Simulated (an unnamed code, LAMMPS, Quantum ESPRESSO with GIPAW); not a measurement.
# 29Si and 1H NMR of a model of amorphous silica with Si-H groups, part 2 of 3

LAMMPS, the unnamed code and Quantum ESPRESSO with GIPAW; PBE.

So far: A classical quench; DFT relaxation.

## 3. Field gradients

Quadrupolar couplings follow from the ground-state density, with its shape near the nuclei restored by PAW, so they come from a single point.

This step: DFT, PBE, plane waves, PAW, scalar-relativistic, field gradients; PAW set soft_1, on the relaxed atoms.

Contents of input.yaml:

```yaml
crystal:
  lattice:
    - [8.15452098, -0.71550562, -0.14923213]
    - [-0.71550562, 9.25343738, 0.07623952]
    - [-0.14923213, 0.07623952, 8.56082739]
  atoms:
    - { symbol: Si, position: [0.90633709, 0.34017824, 0.5098594] }
    - { symbol: Si, position: [0.60990014, 0.39604251, 0.98305402] }
[... 39 atom lines left out ...]
    - { symbol: O, position: [0.96288337, 0.81393775, 0.38594143] }
    - { symbol: O, position: [0.94248744, 0.65168907, 0.13399678] }
    - { symbol: O, position: [0.3996312, 0.84700221, 0.60879237] }
    - { symbol: O, position: [0.44114145, 0.42744645, 0.06165664] }
    - { symbol: O, position: [0.11008774, 0.43096031, 0.09761711] }
    - { symbol: O, position: [0.86425724, 0.44155681, 0.65302822] }
  symmetry: { detect: false }
kpoints:
  mp_grid: { grid: [2, 2, 2] }
scf:
  occupations: { method: fixed }
hamiltonian:
  xc: pbe
  pseudopotentials: { kind: paw, frozen_core: stored, paw: { folder: soft_1 } }
output:
  forces: true
  stress: true
  efg: { quadrupole_moments_barn: { H: 0.00285783, O: -0.02558 } }
  write_density: true
  write_potential: true
  elf: true
  volumetric_format: npy
```

Launch:

```console
> dft run input.yaml --threads 4 --pin off --max-ram 16384MiB --backend cpu --events-out ev --progress --plain --runs-dir out
```

Output:

```text
[... set-up, SCF cycles and energies left out ...]
--- PAW observables at the nuclei: V_zz in 10²¹ V/m², potentials from the cell's mean, atoms counted from 1 ---
  atom   1  Si V_zz =    -3.300558   η = 0.3209   by run symmetry: not_imposed
            electrostatic potential = -1354.013499 V   contact ρ = none
  atom   2  Si V_zz =    +0.825256   η = 0.2438   by run symmetry: not_imposed
            electrostatic potential = -1353.187455 V   contact ρ = none
  atom   3  Si V_zz =    +1.024199   η = 0.8140   by run symmetry: not_imposed
            electrostatic potential = -1353.315939 V   contact ρ = none
  atom   4  Si V_zz =    +1.709416   η = 0.6761   by run symmetry: not_imposed
            electrostatic potential = -1353.391286 V   contact ρ = none
  atom   5  Si V_zz =    -4.921325   η = 0.7553   by run symmetry: not_imposed
            electrostatic potential = -1353.952004 V   contact ρ = none
  atom   6  Si V_zz =    -1.102236   η = 0.2243   by run symmetry: not_imposed
            electrostatic potential = -1353.076973 V   contact ρ = none
  atom   7  Si V_zz =    +1.274535   η = 0.7968   by run symmetry: not_imposed
            electrostatic potential = -1353.173488 V   contact ρ = none
  atom   8  Si V_zz =    -1.576914   η = 0.5633   by run symmetry: not_imposed
            electrostatic potential = -1353.179646 V   contact ρ = none
  atom   9  Si V_zz =    +1.289196   η = 0.7164   by run symmetry: not_imposed
            electrostatic potential = -1353.209822 V   contact ρ = none
  atom  10  Si V_zz =    +1.552355   η = 0.1028   by run symmetry: not_imposed
            electrostatic potential = -1353.054282 V   contact ρ = none
  atom  11  Si V_zz =    -4.976108   η = 0.5660   by run symmetry: not_imposed
            electrostatic potential = -1354.768987 V   contact ρ = none
  atom  12  Si V_zz =    +1.656444   η = 0.5715   by run symmetry: not_imposed
            electrostatic potential = -1353.446418 V   contact ρ = none
  atom  13  Si V_zz =    +1.752106   η = 0.4637   by run symmetry: not_imposed
            electrostatic potential = -1353.517721 V   contact ρ = none
  atom  14  Si V_zz =    -0.652241   η = 0.4441   by run symmetry: not_imposed
            electrostatic potential = -1353.440513 V   contact ρ = none
  atom  15  Si V_zz =    +1.991177   η = 0.1454   by run symmetry: not_imposed
            electrostatic potential = -1353.008110 V   contact ρ = none
  atom  16  H  V_zz =    +1.474626   η = 0.0286   by run symmetry: not_imposed   C_q = +0.1019 MHz
            electrostatic potential = -39.629627 V   contact ρ = none
  atom  17  H  V_zz =    +1.359161   η = 0.0138   by run symmetry: not_imposed   C_q = +0.0939 MHz
            electrostatic potential = -39.939359 V   contact ρ = none
  atom  18  H  V_zz =    +1.402862   η = 0.0071   by run symmetry: not_imposed   C_q = +0.0969 MHz
            electrostatic potential = -39.827711 V   contact ρ = none
  atom  19  H  V_zz =    +1.515850   η = 0.0412   by run symmetry: not_imposed   C_q = +0.1047 MHz
            electrostatic potential = -39.979584 V   contact ρ = none
  atom  20  O  V_zz =    +9.929154   η = 0.1950   by run symmetry: not_imposed   C_q = -6.1414 MHz
            electrostatic potential = -617.988011 V   contact ρ = none
  atom  21  O  V_zz =    +9.858660   η = 0.1926   by run symmetry: not_imposed   C_q = -6.0978 MHz
            electrostatic potential = -617.881800 V   contact ρ = none
  atom  22  O  V_zz =   +10.559534   η = 0.1932   by run symmetry: not_imposed   C_q = -6.5313 MHz
            electrostatic potential = -617.791204 V   contact ρ = none
  atom  23  O  V_zz =    +9.233399   η = 0.4730   by run symmetry: not_imposed   C_q = -5.7111 MHz
            electrostatic potential = -617.997184 V   contact ρ = none
  atom  24  O  V_zz =    +8.786176   η = 0.4111   by run symmetry: not_imposed   C_q = -5.4344 MHz
            electrostatic potential = -617.937818 V   contact ρ = none
  atom  25  O  V_zz =   +10.517416   η = 0.1006   by run symmetry: not_imposed   C_q = -6.5052 MHz
[...]
atom  26  O  V_zz =    +9.824155   η = 0.2985   by run symmetry: not_imposed   C_q = -6.0765 MHz
[...]
atom  27  O  V_zz =    +9.727707   η = 0.3124   by run symmetry: not_imposed   C_q = -6.0168 MHz
[...]
atom  28  O  V_zz =    +9.649830   η = 0.2680   by run symmetry: not_imposed   C_q = -5.9686 MHz
[...]
atom  29  O  V_zz =   +10.460938   η = 0.1140   by run symmetry: not_imposed   C_q = -6.4703 MHz
[...]
atom  30  O  V_zz =   +10.117562   η = 0.2074   by run symmetry: not_imposed   C_q = -6.2579 MHz
[...]
atom  31  O  V_zz =   +10.182690   η = 0.2076   by run symmetry: not_imposed   C_q = -6.2982 MHz
[...]
atom  32  O  V_zz =    +9.306600   η = 0.3019   by run symmetry: not_imposed   C_q = -5.7563 MHz
[...]
atom  33  O  V_zz =   +10.243979   η = 0.2814   by run symmetry: not_imposed   C_q = -6.3361 MHz
[...]
atom  34  O  V_zz =    +8.829852   η = 0.3773   by run symmetry: not_imposed   C_q = -5.4615 MHz
[...]
atom  35  O  V_zz =    +8.988874   η = 0.3506   by run symmetry: not_imposed   C_q = -5.5598 MHz
[...]
atom  36  O  V_zz =    +7.818550   η = 0.6295   by run symmetry: not_imposed   C_q = -4.8359 MHz
[...]
atom  37  O  V_zz =   +10.849293   η = 0.1043   by run symmetry: not_imposed   C_q = -6.7105 MHz
[...]
atom  38  O  V_zz =   +10.504863   η = 0.1240   by run symmetry: not_imposed   C_q = -6.4975 MHz
[...]
atom  39  O  V_zz =    +9.819569   η = 0.0952   by run symmetry: not_imposed   C_q = -6.0736 MHz
[...]
atom  40  O  V_zz =    +8.703939   η = 0.2630   by run symmetry: not_imposed   C_q = -5.3836 MHz
            electrostatic potential = -617.953772 V   contact ρ = none
  atom  41  O  V_zz =    +9.061243   η = 0.4343   by run symmetry: not_imposed   C_q = -5.6046 MHz
            electrostatic potential = -618.086104 V   contact ρ = none
  atom  42  O  V_zz =   +10.837110   η = 0.1196   by run symmetry: not_imposed   C_q = -6.7030 MHz
            electrostatic potential = -617.782830 V   contact ρ = none
  atom  43  O  V_zz =    +8.912142   η = 0.4424   by run symmetry: not_imposed   C_q = -5.5124 MHz
            electrostatic potential = -618.043291 V   contact ρ = none
  atom  44  O  V_zz =    +9.387063   η = 0.0551   by run symmetry: not_imposed   C_q = -5.8061 MHz
            electrostatic potential = -618.095265 V   contact ρ = none
  atom  45  O  V_zz =   +10.769156   η = 0.0719   by run symmetry: not_imposed   C_q = -6.6610 MHz
            electrostatic potential = -617.785935 V   contact ρ = none
  atom  46  O  V_zz =   +10.434380   η = 0.1688   by run symmetry: not_imposed   C_q = -6.4539 MHz
            electrostatic potential = -617.797903 V   contact ρ = none
  atom  47  O  V_zz =    +8.475117   η = 0.3259   by run symmetry: not_imposed   C_q = -5.2420 MHz
            electrostatic potential = -618.056891 V   contact ρ = none
--- Band table (eV; the first three rows and the last of 8) ---
[...]
```

Run time: 32 s. Hardware: 4 threads of Arm Neoverse V1, shared host; peak memory 2.4 GiB.

The largest coupling is 6.7 MHz, on O37 (bridging Si-O-Si).

## 4. Ground state in pw.x

gipaw.x reads the ground state of pw.x, so the SCF is repeated there with files that carry the core reconstruction and a tight threshold. One k-point at (¼, ¼, ¼) stands for the zone, which converges faster than Γ at the same cost.

A patched development version of Quantum ESPRESSO. The PAW files were made with ld1.x from the pslibrary 1.0.0 recipes, with GIPAW reconstruction switched on.

Contents of scf.in:

```
&control
  calculation = 'scf'
  prefix = 'x'
  outdir = './tmp/'
  pseudo_dir = './'
/
&system
  ibrav = 0
  nat = 47
  ntyp = 3
  ecutwfc = 50
  ecutrho = 330
  nbnd = 116
  nosym = .true.
/
&electrons
  conv_thr = 1.0d-09
  mixing_beta = 0.7
  electron_maxstep = 100
/
ATOMIC_SPECIES
  Si 28.085 Si.pbe-n-kjpaw_psl.1.0.0-gipaw.UPF
  H 1.008 H.pbe-kjpaw_psl.1.0.0-gipaw.UPF
  O 15.999 O.pbe-n-kjpaw_psl.1.0.0-gipaw.UPF
CELL_PARAMETERS angstrom
  8.15452098 -0.71550562 -0.14923213
  -0.71550562 9.25343738 0.07623952
  -0.14923213 0.07623952 8.56082739
ATOMIC_POSITIONS crystal
  Si 0.90633709 0.34017824 0.50985940
  Si 0.60990014 0.39604251 0.98305402
  Si 0.41222111 0.52436553 0.46389801
  Si 0.27755190 0.71247614 0.68692590
  Si 0.42773486 1.01082221 0.53408671
  Si 0.09772310 0.10924258 0.65719082
  Si 0.94623676 0.47980050 0.17393106
  Si 0.94206599 0.80727954 0.57428000
  Si 0.04360215 0.79640087 0.21826155
  Si 0.17837155 0.05636355 1.01511992
  Si 0.71004844 0.11572195 0.89394625
  Si 0.43047257 0.80862180 0.27941367
  Si 0.45589687 0.85890695 0.95069133
  Si 0.71399282 0.53413272 0.67105193
  Si 0.27568303 0.36437018 0.15828308
  H 0.57155813 0.11059870 0.59561044
  H 0.80749088 1.11301281 0.04298258
  H 0.76410667 0.23088212 0.45860489
  H 0.81115240 1.16225427 0.75831330
  O 0.05674416 0.25974999 0.57870138
  O 0.96117164 0.44963192 0.36184660
  O 0.31813884 0.40392706 0.34199124
  O -0.05612410 0.97528065 0.62574336
  O 0.56354840 0.45900052 0.55304843
  O 0.76815750 0.39548924 0.10603237
  O 0.76976834 0.70554307 0.62228295
  O 0.49346150 0.67562209 0.37742152
  O 0.65602559 0.52387787 0.85090286
  O 0.32984183 0.97269039 0.97913465
  O 0.08854134 0.74318437 0.67460194
  O 0.23376727 0.18784875 0.13869256
  O 0.28643314 0.56139129 0.59677514
  O 0.03780523 -0.06213980 0.10247479
  O 0.57835082 0.23316643 0.90694390
  O 0.35210244 0.71274579 0.86670753
  O 0.52967574 0.81149618 0.11850033
  O 0.12067288 0.12308476 0.84788447
  O 0.26154131 0.07972457 0.56757961
  O 0.23116517 0.76356998 0.25071096
  O 0.46424537 0.97443883 0.35184653
  O 0.61019367 0.95000025 0.85737449
  O 0.96288337 0.81393775 0.38594143
  O 0.94248744 0.65168907 0.13399678
  O 0.39963120 0.84700221 0.60879237
  O 0.44114145 0.42744645 0.06165664
  O 0.11008774 0.43096031 0.09761711
  O 0.86425724 0.44155681 0.65302822
K_POINTS crystal
  1
  0.25 0.25 0.25 1
```

Launch:

```console
> mpirun -np 4 pw.x -in scf.in > scf.out
```

Output:

```text
bravais-lattice index     =            0
     lattice parameter (alat)  =      15.4716  a.u.
     unit-cell volume          =    4328.0946 (a.u.)^3
     number of atoms/cell      =           47
     number of atomic types    =            3
     number of electrons       =       232.00
     number of Kohn-Sham states=          116
     kinetic-energy cutoff     =      50.0000  Ry
     charge density cutoff     =     330.0000  Ry
     scf convergence threshold =      1.0E-09
     mixing beta               =       0.7000
     number of iterations used =            8  plain     mixing
     Exchange-correlation= SLA-PW-PBX-PBC
                           (   1   4   3   4   0   0   0)
[...]
Si                4.00    28.08500     Si( 1.00)
     H                 1.00     1.00800     H ( 1.00)
     O                 6.00    15.99900     O ( 1.00)

     No symmetry found
[...]
number of k points=     1
[...]
Dense  grid:   438123 G-vectors     FFT dimensions: (  90, 108,  96)

     Smooth grid:   206813 G-vectors     FFT dimensions: (  72,  80,  75)

     Check: negative core charge=   -0.000003

     Initial potential from superposition of free atoms

     starting charge     231.9915, renormalised to     232.0000
     Starting wfcs are  176 randomized atomic wfcs

     Self-consistent Calculation

     iteration #  1     ecut=    50.00 Ry     beta= 0.70
     Davidson diagonalization with overlap
     ethr =  1.00E-02,  avg # of iterations =  2.0

     total energy              =   -1866.64973017 Ry
     estimated scf accuracy    <      14.16848110 Ry

     iteration #  2     ecut=    50.00 Ry     beta= 0.70
     Davidson diagonalization with overlap
     ethr =  6.11E-03,  avg # of iterations =  6.0

     total energy              =   -1875.42565334 Ry
     estimated scf accuracy    <       5.04253445 Ry

     iteration #  3     ecut=    50.00 Ry     beta= 0.70
     Davidson diagonalization with overlap
     ethr =  2.17E-03,  avg # of iterations =  2.0

     total energy              =   -1875.25657420 Ry
     estimated scf accuracy    <       1.57806136 Ry

     iteration #  4     ecut=    50.00 Ry     beta= 0.70
     Davidson diagonalization with overlap
     ethr =  6.80E-04,  avg # of iterations =  7.0

     total energy              =   -1876.35181437 Ry
     estimated scf accuracy    <       0.32911411 Ry

     iteration #  5     ecut=    50.00 Ry     beta= 0.70
     Davidson diagonalization with overlap
     ethr =  1.42E-04,  avg # of iterations =  3.0

     total energy              =   -1876.48589366 Ry
     estimated scf accuracy    <       0.00903392 Ry

     iteration #  6     ecut=    50.00 Ry     beta= 0.70
     Davidson diagonalization with overlap
     ethr =  3.89E-06,  avg # of iterations = 14.0

     total energy              =   -1876.52609911 Ry
     estimated scf accuracy    <       0.17508258 Ry

[...]
total energy              =   -1876.52430617 Ry
[...]
iteration # 21     ecut=    50.00 Ry     beta= 0.70
     Davidson diagonalization with overlap
     ethr =  2.34E-11,  avg # of iterations =  6.0

     total energy              =   -1876.52430619 Ry
     estimated scf accuracy    <       0.00000014 Ry

     iteration # 22     ecut=    50.00 Ry     beta= 0.70
     Davidson diagonalization with overlap
     ethr =  2.34E-11,  avg # of iterations =  1.0

     total energy              =   -1876.52430613 Ry
     estimated scf accuracy    <       0.00000010 Ry

     iteration # 23     ecut=    50.00 Ry     beta= 0.70
     Davidson diagonalization with overlap
     ethr =  2.34E-11,  avg # of iterations =  5.0

     End of self-consistent calculation
     [one-electron energies left out]

!    total energy              =   -1876.52430616 Ry
     total all-electron energy =    -12924.425096 Ry
     estimated scf accuracy    <          8.7E-10 Ry

     The total energy is the sum of the following terms:
     one-electron contribution =    -689.18010675 Ry
     hartree contribution      =     465.08674589 Ry
     xc contribution           =    -309.62305046 Ry
     ewald contribution        =    -541.23901065 Ry
     one-center paw contrib.   =    -801.56888419 Ry

     convergence has been achieved in  23 iterations
[...]
JOB DONE.
```

(Part 2 of 3 ends here.)

[Banner, clock, file and message-heading lines were taken out of the pw.x and gipaw.x logs.]

[Logs are printed without paths, hosts, clocks, repeated set-up lines and the standing remarks that a program may print on its own settings, such as how far it seeks lower states.]

[Hosts, paths, dates, database ids (printed as entryN), source tags and the programs' standing remarks are cut or masked in the printed files.]

[Where a shifted k mesh is named, it is that of the shielding runs; field gradients and relaxations by the unnamed code can have run on the unshifted mesh.]

[This study's Quantum ESPRESSO runs used a patched development version (8.0dev).]
